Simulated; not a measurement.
**From contact to tunnelling in a linear P chain**

Wanted: the passage from contact to tunnelling in a linear P chain.

Method: DFT PBE, plane waves, PAW; relaxation of a chain's period, in the first sound run; inputs show where later runs differ.

This is a report of a sequence of runs, with most program output left out.

**1. Starting point**

The cell holds 1 atom: 1 P. Its edges and angles: a = 7.500 Å, b = 7.500 Å, c = 1.990 Å, α = 90.0°, β = 90.0°, γ = 90.0°. Vacuum lies along a and b. The structure's axis is c.

**2. Relaxation of atoms and period**

Band widths follow the bond lengths, so the chain is relaxed first. The atoms and the third cell vector are free; the box across stays fixed as vacuum. Moments are seeded so that a magnetic state can form if it lies lower. A Fermi-Dirac smearing is set since the result may be a metal. The pressure printed is a third of the stress's trace over the whole box, vacuum included; only the stress along the axis is relaxed.

input.yaml reads:

```yaml
crystal:
  lattice:
    - [7.5, 0.0, 0.0]
    - [0.0, 7.5, 0.0]
    - [0.0, 0.0, 1.9902]
  atoms:
    - { symbol: P, position: [0.5, 0.5, 0.0], spin: 0.3 }
magnetization:
  spin_polarized: true
kpoints:
  mp_grid: { grid: [1, 1, 41] }
scf:
  occupations: { method: fermi_dirac, width: 0.05 }
hamiltonian:
  xc: pbe
relax:
  cell: { fix: [a, b, alpha, beta, gamma] }
  max_steps: 60
```

Launch:

```
$ dft run input.yaml --threads 4 --pin off --max-ram 8192MiB --backend cpu --events-out ev --progress --plain --runs-dir out
```

It took 2 s on 4 threads of Intel Xeon Gold 6455B (Sapphire Rapids), shared host; peak memory 0.41 GiB.

Relaxation path:

```
step  energy less that of the first step (eV)  largest force component (eV/Å)  pressure (GPa)  volume (Å³)
   1                                   0.0000                          0.0000            2.10       111.95
   2                                  -0.1129                          0.0000            0.65       116.41
   3                                  -0.1220                          0.0000            0.01       118.25
   4                                  -0.1221                          0.0000            0.05       118.12
  5*                                  -0.1225                          0.0000            0.06       118.12
```

Relaxation steps marked * repeat the geometry before them on a plane-wave basis chosen anew for their cell, so energy and pressure can jump there.

```
cell as run  before  after  change
      c (Å)   1.990  2.100  +5.5 %
```

The relaxed structure:

```
P
1.0
     7.50000    0.00000    0.00000
     0.00000    7.50000    0.00000
     0.00000    0.00000    2.09996
P
1
Cartesian
  3.7500 3.7500 0.0000
```

Numbers from this step:

```
energy at zero smearing    : -754.5150 eV
cell length along the wire : 2.100 Å
```

The cell's length comes to 2.100 Å with no moment.

**3. The perfect wire**

This step: DFT PBE, plane waves, PAW; channels and complex bands of a perfect chain.

At the relaxed period the Bloch states of the perfect chain are found at each energy: those that move forward count the open channels, and those that decay describe how a disturbance dies away inside the wire itself. An energy step of 0.035 eV is under the 0.039 eV that the program asks for its thermal average at 300 K.

input.yaml reads:

```yaml
crystal:
  lattice:
    - [7.5, 0.0, 0.0]
    - [0.0, 7.5, 0.0]
    - [0.0, 0.0, 2.0999602204]
  atoms:
    - { symbol: P, position: [0.5, 0.5, 0.0] }
kpoints:
  mp_grid: { grid: [1, 1, 39] }
scf:
  occupations: { method: fermi_dirac, width: 0.05 }
hamiltonian:
  xc: pbe
output:
  transmission:
    e_range: [-2, 2]
    de: 0.035
    kmesh: [1, 1]
    reduced_basis: true
    leads: [[0, 0]]
```

The job ended after 3 s (4 threads; peak memory 0.45 GiB).

This step gave:

```yaml
energy_at_zero_smearing: -754.5139 eV
channels_at_the_energy_nearest_the_fermi_level_one_spin: 3
conductance_of_the_lead_as_this_run_defines_it: 3.000 G₀
band_gap: 0 eV
```

The open channels of the lead, one spin stays at 3 for energy from -2 to 1.99 eV.

The slowest values at each energy, most degenerate partners merged, listed up to 1.5 1/Å. Table of Im kz of the slowest decaying states by energy, zero at the Fermi level:

```
energy (eV)  decay 1 (Å⁻¹)  decay 2 (Å⁻¹)  decay 3 (Å⁻¹)  decay 4 (Å⁻¹)
    -2.0000           1.24           1.40           1.49              -
    -1.7550           1.22           1.38           1.47              -
    -1.5100           1.19           1.36           1.45              -
    -1.2650           1.16           1.33           1.43           1.49
    -0.9850           1.13           1.30           1.40           1.47
    -0.7400           1.10           1.28           1.38           1.45
    -0.4950           1.07           1.25           1.35           1.42
    -0.2500           1.04           1.23           1.33           1.40
    -0.0050           1.01           1.20           1.31           1.38
     0.2400          0.976           1.17           1.28           1.35
     0.4850          0.942           1.15           1.26           1.33
     0.7650          0.902           1.11           1.23           1.30
     1.0100          0.865           1.08           1.20           1.28
     1.2550          0.826           1.05           1.17           1.25
     1.5000          0.786           1.02           1.14           1.22
     1.7450          0.743          0.991           1.11           1.20
```

By hand: the program gives 4.1323 × 10^14 S/m² over the cell's cross-section of 56.25 Å² = 5.625 × 10^-19 m², so one cell conducts 2.324 × 10^-4 S. Divided by G0 = 2e²/h = 7.748 × 10^-5 S this is 3.00 G0, a resistance of 4.30 kΩ.

At the computed energy nearest the Fermi level there are 3 channels a spin, and the thermal average gives 3.00 G₀.

**4. Transmission between the leads, stretch of the bond -0.2 Å**

This step: DFT PBE, plane waves, PAW; transmission of a junction in a chain.

System of this step: linear P chain. The cell holds 15 atoms: 15 P. Its edges and angles: a = 7.500 Å, b = 7.500 Å, c = 31.299 Å, α = 90.0°, β = 90.0°, γ = 90.0°. Vacuum lies along a and b. The structure's axis is c.

The cell is now read as a scatterer between two semi-infinite leads, named by two sites one period apart. The scattering states in its self-consistent potential are matched to the leads' states at each energy. One point across is taken, as for a wire in vacuum.

input.yaml reads:

```yaml
crystal:
  lattice:
    - [7.5, 0.0, 0.0]
    - [0.0, 7.5, 0.0]
    - [0.0, 0.0, 31.2994033053]
  atoms:
    - { symbol: P, position: [0.5, 0.5, 0.0] }
    - { symbol: P, position: [0.5, 0.5, 0.06709266] }
    - { symbol: P, position: [0.5, 0.5, 0.13418532] }
    - { symbol: P, position: [0.5, 0.5, 0.20127798] }
    - { symbol: P, position: [0.5, 0.5, 0.26837064] }
    - { symbol: P, position: [0.5, 0.5, 0.335463299] }
    - { symbol: P, position: [0.5, 0.5, 0.402555959] }
    - { symbol: P, position: [0.5, 0.5, 0.463258721] }
    - { symbol: P, position: [0.5, 0.5, 0.530351381] }
    - { symbol: P, position: [0.5, 0.5, 0.597444041] }
    - { symbol: P, position: [0.5, 0.5, 0.664536701] }
    - { symbol: P, position: [0.5, 0.5, 0.73162936] }
    - { symbol: P, position: [0.5, 0.5, 0.79872202] }
    - { symbol: P, position: [0.5, 0.5, 0.86581468] }
    - { symbol: P, position: [0.5, 0.5, 0.93290734] }
kpoints:
  mp_grid: { grid: [1, 1, 4] }
scf:
  occupations: { method: fermi_dirac, width: 0.05 }
hamiltonian:
  xc: pbe
output:
  transmission:
    e_range: [-2, 2]
    de: 0.035
    kmesh: [1, 1]
    reduced_basis: true
    leads: [[14, 0]]
  dos: { projected: true, e_range: [-4, 3] }
  write_potential: true
  write_density: true
  volumetric_format: npy
```

The job ended after 12 s (4 threads; peak memory 2.2 GiB).

Numbers from this step:

* energy at zero smearing: -11317.3478 eV
* transmission at the energy nearest the Fermi level, one spin: 2.893
* step of the lead's Hamiltonian: 21.1 meV
* conductance of the junction: 2.893 G₀

The transmission, one spin by energy, zero at the Fermi level:

energy (eV), transmission, one spin and a bar from the least value:
```
    -2.00       2.53 
    -1.90       2.56 ##
    -1.79       2.58 ####
    -1.69       2.61 ######
    -1.58       2.64 #########
    -1.48       2.68 ############
    -1.37       2.72 ###############
    -1.23       2.76 ###################
    -1.12       2.78 #####################
    -1.02       2.79 ######################
    -0.92       2.81 #######################
    -0.81       2.81 #######################
    -0.70       2.83 ########################
    -0.60       2.84 #########################
    -0.49       2.85 ###########################
    -0.39       2.87 ############################
    -0.28       2.88 #############################
    -0.18       2.89 #############################
    -0.07       2.89 ##############################
    -0.01       2.89 ##############################
     0.07       2.89 ##############################
     0.17       2.89 ##############################
     0.28       2.88 #############################
     0.38       2.87 ############################
     0.48       2.86 ###########################
     0.59       2.85 ###########################
     0.69       2.84 ##########################
     0.80       2.84 #########################
     0.91       2.83 #########################
     1.01       2.83 #########################
     1.11       2.83 #########################
     1.22       2.84 #########################
     1.36       2.84 #########################
     1.47       2.84 ##########################
     1.57       2.84 #########################
     1.68       2.84 #########################
     1.78       2.83 #########################
     1.89       2.83 ########################
     1.99       2.82 ########################
```

The open channels of the lead, one spin stays at 3 for energy from -2 to 1.99 eV.

Projected DOS an atom over height of the atomic layer and energy from the Fermi level. Layers: P P P P P P P P P P P P P P P (hydrogen named only where alone); broadened by a Gaussian of 0.15 eV, since few k-points sample the long cell.

Values in states/eV, 22 rows by 15 columns, each cell a mean:
```
0.42 0.30 0.40 0.53 0.41 0.31 0.40 0.40 0.31 0.41 0.53 0.40 0.30 0.42 0.52
0.56 0.63 0.43 0.46 0.62 0.54 0.40 0.40 0.54 0.62 0.46 0.43 0.63 0.56 0.39
0.59 0.66 0.35 0.50 0.65 0.45 0.44 0.44 0.45 0.65 0.50 0.35 0.66 0.59 0.30
0.46 0.48 0.39 0.42 0.50 0.41 0.38 0.38 0.41 0.50 0.42 0.39 0.48 0.46 0.39
0.43 0.49 0.70 0.40 0.56 0.67 0.40 0.40 0.67 0.56 0.40 0.70 0.49 0.43 0.72
0.51 0.58 0.71 0.47 0.66 0.64 0.49 0.49 0.64 0.66 0.47 0.71 0.58 0.51 0.73
0.58 0.41 0.53 0.50 0.42 0.59 0.37 0.37 0.59 0.42 0.50 0.53 0.41 0.58 0.39
0.76 0.44 0.68 0.56 0.56 0.66 0.49 0.49 0.66 0.56 0.56 0.68 0.44 0.76 0.41
0.55 0.69 0.53 0.70 0.51 0.75 0.46 0.46 0.75 0.51 0.70 0.53 0.69 0.55 0.67
0.39 0.84 0.40 0.81 0.43 0.80 0.45 0.45 0.80 0.43 0.81 0.40 0.84 0.39 0.83
0.78 0.70 0.67 0.81 0.55 0.90 0.53 0.53 0.90 0.55 0.81 0.67 0.70 0.78 0.62
0.98 0.62 0.85 0.80 0.60 0.98 0.54 0.54 0.98 0.60 0.80 0.85 0.62 0.98 0.51
0.65 0.73 1.01 0.54 0.87 0.92 0.50 0.50 0.92 0.87 0.54 1.01 0.73 0.65 1.00
0.82 1.02 0.97 0.63 1.19 1.02 0.53 0.53 1.02 1.19 0.63 0.97 1.02 0.82 1.00
1.21 1.23 0.81 1.07 1.58 1.03 0.60 0.60 1.03 1.58 1.07 0.81 1.23 1.21 0.98
1.46 1.27 1.47 1.88 1.72 0.90 0.62 0.62 0.90 1.72 1.88 1.47 1.27 1.46 1.63
1.87 1.97 2.05 1.84 1.30 0.80 1.07 1.07 0.80 1.30 1.84 2.05 1.97 1.87 1.85
0.81 0.81 0.77 0.70 0.74 1.23 3.02 3.02 1.23 0.74 0.70 0.77 0.81 0.81 0.81
0.17 0.19 0.22 0.28 0.40 0.75 1.71 1.71 0.75 0.40 0.28 0.22 0.19 0.17 0.16
0.12 0.13 0.16 0.18 0.20 0.23 0.27 0.27 0.23 0.20 0.18 0.16 0.13 0.12 0.11
0.22 0.21 0.20 0.18 0.16 0.15 0.12 0.12 0.15 0.16 0.18 0.20 0.21 0.22 0.22
0.43 0.41 0.38 0.35 0.31 0.28 0.23 0.23 0.28 0.31 0.35 0.38 0.41 0.43 0.43
```
Columns: height of the atomic layer (Å) from 4.2e-9 to 29.2; rows upwards: energy from the Fermi level (eV) from -3.98 to 1.47.

By hand: the program gives 3.9851 × 10^14 S/m² over the cell's cross-section of 56.25 Å² = 5.625 × 10^-19 m², so one cell conducts 2.242 × 10^-4 S. Divided by G0 = 2e²/h = 7.748 × 10^-5 S this is 2.89 G0, a resistance of 4.46 kΩ.

The conductance is 2.89 G₀, with 3 channels a spin open in the lead. The lead's Hamiltonian steps by 21.1 meV, which the program lets pass, though it counts in the error estimate.

**5. Transmission between the leads, stretch of the bond 0.3 Å**

The bond is now opened by 0.3 Å, the other bonds kept.

The cell differs from the one that the last finished run ended in (c 31.299 → 31.799 Å).

input.yaml, the sections that differ from step 4:

```yaml
crystal:
  lattice:
    - [7.5, 0.0, 0.0]
    - [0.0, 7.5, 0.0]
    - [0.0, 0.0, 31.7994033053]
  atoms:
    - { symbol: P, position: [0.5, 0.5, 0.0] }
    - { symbol: P, position: [0.5, 0.5, 0.066037724] }
    - { symbol: P, position: [0.5, 0.5, 0.132075448] }
    - { symbol: P, position: [0.5, 0.5, 0.198113172] }
    - { symbol: P, position: [0.5, 0.5, 0.264150896] }
    - { symbol: P, position: [0.5, 0.5, 0.33018862] }
    - { symbol: P, position: [0.5, 0.5, 0.396226344] }
    - { symbol: P, position: [0.5, 0.5, 0.471698208] }
    - { symbol: P, position: [0.5, 0.5, 0.537735932] }
    - { symbol: P, position: [0.5, 0.5, 0.603773656] }
    - { symbol: P, position: [0.5, 0.5, 0.66981138] }
    - { symbol: P, position: [0.5, 0.5, 0.735849104] }
    - { symbol: P, position: [0.5, 0.5, 0.801886828] }
    - { symbol: P, position: [0.5, 0.5, 0.867924552] }
    - { symbol: P, position: [0.5, 0.5, 0.933962276] }
# kpoints, scf, hamiltonian, output: as in step 4
```

Elapsed: 12 s, on 4 threads; peak memory 2.2 GiB; 43 s of CPU time.

Numbers from this step:

- energy at zero smearing: -11317.4717 eV
- transmission at the energy nearest the Fermi level, one spin: 2.721
- step of the lead's Hamiltonian: 31.6 meV
- conductance of the junction: 2.721 G₀

The transmission, one spin by energy, zero at the Fermi level:

```
energy (eV)  transmission, one spin
     -2.000                    1.96
     -1.790                    2.07
     -1.615                    2.09
     -1.405                    2.18
     -1.195                    2.31
     -0.985                    2.41
     -0.810                    2.47
     -0.600                    2.54
     -0.390                    2.62
     -0.215                    2.68
     -0.005                    2.72
      0.100                    2.73
      0.205                    2.72
      0.415                    2.68
      0.590                    2.64
      0.800                    2.60
      1.010                    2.60
      1.185                    2.61
      1.395                    2.62
      1.605                    2.63
      1.815                    2.61
```

Projected DOS an atom over height of the atomic layer and energy from the Fermi level. Layers: P P P P P P P P P P P P P P P (hydrogen named only where alone); broadened by a Gaussian of 0.15 eV, since few k-points sample the long cell.

Values in states/eV, 22 rows by 15 columns, each cell a mean:
```
0.37 0.50 0.41 0.26 0.36 0.49 0.42 0.42 0.49 0.36 0.26 0.41 0.50 0.37 0.28
0.47 0.39 0.67 0.57 0.37 0.54 0.68 0.68 0.54 0.37 0.57 0.67 0.39 0.47 0.71
0.46 0.37 0.76 0.56 0.35 0.63 0.66 0.66 0.63 0.35 0.56 0.76 0.37 0.46 0.81
0.43 0.39 0.39 0.48 0.35 0.38 0.54 0.54 0.38 0.35 0.48 0.39 0.39 0.43 0.40
0.69 0.59 0.33 0.74 0.50 0.41 0.76 0.76 0.41 0.50 0.74 0.33 0.59 0.69 0.29
0.64 0.62 0.46 0.70 0.54 0.51 0.76 0.76 0.51 0.54 0.70 0.46 0.62 0.64 0.46
0.37 0.68 0.50 0.50 0.70 0.38 0.77 0.77 0.38 0.70 0.50 0.50 0.68 0.37 0.75
0.41 0.70 0.52 0.54 0.69 0.42 0.82 0.82 0.42 0.69 0.54 0.52 0.70 0.41 0.74
0.82 0.38 0.82 0.39 0.82 0.38 0.84 0.84 0.38 0.82 0.39 0.82 0.38 0.82 0.39
0.80 0.40 0.81 0.41 0.83 0.36 0.87 0.87 0.36 0.83 0.41 0.81 0.40 0.80 0.44
0.53 0.94 0.65 0.78 0.86 0.54 1.04 1.04 0.54 0.86 0.78 0.65 0.94 0.53 1.02
0.64 0.88 0.53 0.91 0.68 0.60 0.99 0.99 0.60 0.68 0.91 0.53 0.88 0.64 0.81
1.05 0.75 0.59 1.20 0.48 0.86 1.05 1.05 0.86 0.48 1.20 0.59 0.75 1.05 0.52
0.86 0.72 1.20 0.98 0.48 1.25 1.11 1.11 1.25 0.48 0.98 1.20 0.72 0.86 1.09
1.07 1.29 1.29 0.78 0.99 1.78 1.19 1.19 1.78 0.99 0.78 1.29 1.29 1.07 1.05
1.60 1.56 1.36 1.52 2.06 2.14 1.11 1.11 2.14 2.06 1.52 1.36 1.56 1.60 1.52
1.78 1.79 1.91 2.08 1.93 1.41 0.61 0.61 1.41 1.93 2.08 1.91 1.79 1.78 1.77
0.74 0.73 0.69 0.62 0.49 0.33 0.20 0.20 0.33 0.49 0.62 0.69 0.73 0.74 0.74
0.26 0.23 0.19 0.15 0.14 0.15 0.19 0.19 0.15 0.14 0.15 0.19 0.23 0.26 0.27
0.25 0.23 0.19 0.16 0.13 0.12 0.15 0.15 0.12 0.13 0.16 0.19 0.23 0.25 0.26
0.12 0.12 0.10 0.09 0.08 0.07 0.09 0.09 0.07 0.08 0.09 0.10 0.12 0.12 0.13
0.07 0.08 0.10 0.13 0.16 0.19 0.25 0.25 0.19 0.16 0.13 0.10 0.08 0.07 0.06
```
Columns: height of the atomic layer (Å) from 0 to 29.7 (not evenly spaced); rows upwards: energy from the Fermi level (eV) from -3.98 to 1.47.

The conductance is 2.72 G₀, with 3 channels a spin open in the lead. The conductance is 0.94 times that of the last run that gave one. The lead's Hamiltonian steps by 31.6 meV, which the program calls too much for a lead.

[end of part 1 of 3]

[Logs are printed without paths, hosts, clocks, repeated set-up lines and the standing remarks that a program may print on its own settings, such as how far it seeks lower states.]

[Hosts, paths, dates, database ids (printed as entryN), source tags and the programs' standing remarks are cut or masked in the printed files.]
